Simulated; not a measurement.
Computed results, one entry a study.

## Tc(0001) + 1 layer Rh(111) / 5.0 Å vacuum / Tc(0001): current against voltage

The cell holds 25 atoms: 24 Tc and 1 Rh. Cell: a = 2.740 Å, b = 2.740 Å, c = 69.535 Å, α = 90.0°, β = 90.0°, γ = 120.0°. It derives from Tc and Rh. Regions: left lead, 13 atoms (12 Tc and 1 Rh); right lead, 12 atoms (12 Tc). Vacuum lies along c.

```
method                    : plane-wave DFT, PBE, PAW files; density and current solved under bias between two reservoirs (Landauer), atoms on ideal sites; PAW set dft+soft_1 (and 1 further level or step)
program                   : unnamed code
settings of one run       : cutoff 500 eV, 8×8×1 k-mesh, Fermi-Dirac occupations, smearing width 0.1 eV, lead face Tc(0001), overlayer Rh(111), overlayer layers 1, gap 5 A, plane to plane, PAW set dft+soft 1
cost                      : 1 run, 25 min in all on 4 threads of Arm Neoverse V1, shared host (the runs of this entry)
notes                     : The program’s warnings: xc potential rough in thin density.
conductance at 0 V        : 5.2e13 S/m²
current density at -1 V   : -1.04e14 A/m²
current density at -0.5 V : -2.82e13 A/m²
current density at 0.5 V  : 3.08e13 A/m²
current density at 1 V    : 9.14e13 A/m²
voltage drop at 1 V       : 0.916 V
```

The junction passes 9.1e13 A/m² at 1 V and has a conductance of 5.2e13 S/m² at 0 V. With 0.044 G0 per surface cell the junction is in the tunnelling regime.

[Logs are printed without paths, hosts, clocks, repeated set-up lines and the standing remarks that a program may print on its own settings, such as how far it seeks lower states.]

[Hosts, paths, dates, database ids (printed as entryN), source tags and the programs' standing remarks are cut or masked in the printed files.]
